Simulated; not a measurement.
# InH3 (model cell, started as ReO3 type), mode at q = (0, -0.5, -0.5) of 57.9i cm⁻¹, pattern of space group no. 127: energy from the parent against largest atomic shift, fitted and tested on a withheld row

System: InH3 (model cell, started as ReO3 type), mode at q = (0, -0.5, -0.5) of 57.9i cm⁻¹, pattern of space group no. 127, 2 In and 6 H in the cell. Cell as run: a = 3.823, b = 5.406, c = 5.406 Å, angles 90.0, 90.0, 90.0°, 8 atoms. From the study “What InH3 (model cell, started as ReO3 type) distorts into”.

Method: DFT PBEsol, scalar-relativistic, plane waves, PAW. Settings shared by all rows: cutoff 420 eV, Methfessel-Paxton occupations, smearing width 0.15 eV. How so shallow a well moves with the k mesh was not tested. Each path keeps the symmetry of its pattern, so a lower phase may lie along a pattern not tried. The q mesh stands for a supercell only 7.6 Å across, so branches between the solved wavevectors are rough. The starting cell was built on a prototype and not taken from a measurement, so the phase need not exist.

The table, with one value held back:

| largest atomic shift (Å) | energy from the parent (meV/atom) |
| --- | --- |
| 0 | 0.000 |
| 0.04 | -0.009 |
| 0.08 | -0.031 |
| 0.14 | -0.047 |
| 0.22 | 0.145 |
| 0.32 | ? |
| 0.45 | 5.315 |

Q: Fit the rows given and predict the energy from the parent at largest atomic shift = 0.32 Å.

**Law.** Measured from the parent, where it is zero, the energy is expanded in even powers of the amplitude, as for a mode whose two signs are alike. In symbols, E = c2 u² + c4 u⁴ + c6 u⁶, with energy from the parent in meV/atom.

**Fit.** Least squares on 5 rows gives c2 = -6.21814, c4 = 199.775 and c6 = -194.834.

| largest atomic shift (Å) | computed | fit | computed − fit |
| --- | --- | --- | --- |
| 0.04 | -0.009 | -0.0094 | 0.0004 |
| 0.08 | -0.031 | -0.0317 | 0.0007 |
| 0.14 | -0.047 | -0.0466 | -0.0004 |
| 0.22 | 0.145 | 0.1449 | 0.0001 |
| 0.45 | 5.315 | 5.3150 | 0.0000 |

The quadratic term is negative, so the parent is unstable along this mode; the fit's minimum lies at u = 0.126 Å, 0.0491 meV/atom down.

**Prediction.** At largest atomic shift = 0.32 Å the law predicts 1.2489 meV/atom. The computed value is 1.241 meV/atom, 0.0079 below the prediction (0.6 % of it). The row lies between fitted rows, so this is an interpolation. The miss is 20 times the rms residual of the fit, 0.0004.

Wall times in the study that this comes from, which may hold more runs than are used here (PBEsol, InH3, cutoff 420 eV), all on 4 threads of Arm Neoverse V1, shared host:

| run | atoms | k-mesh | q-mesh | runs | wall time |
| --- | --- | --- | --- | --- | --- |
| SCF | 4 | 4×4×4 | – | 1 | 0.95 s |
| cell relaxation | 4 | 10×10×10 | – | 3 | 1.7 to 7.5 s each |
| DFPT phonons | 4 | 10×10×10 | – | 1 | 13 s |
| DFPT phonons | 4 | 10×10×10 | 2×2×2 | 1 | 55 s |
| SCF | 8 | 8×6×6 | – | 8 | 1.9 to 2.5 s each |

[Hosts, paths, dates, database ids (printed as entryN), source tags and the programs' standing remarks are cut or masked in the printed files.]
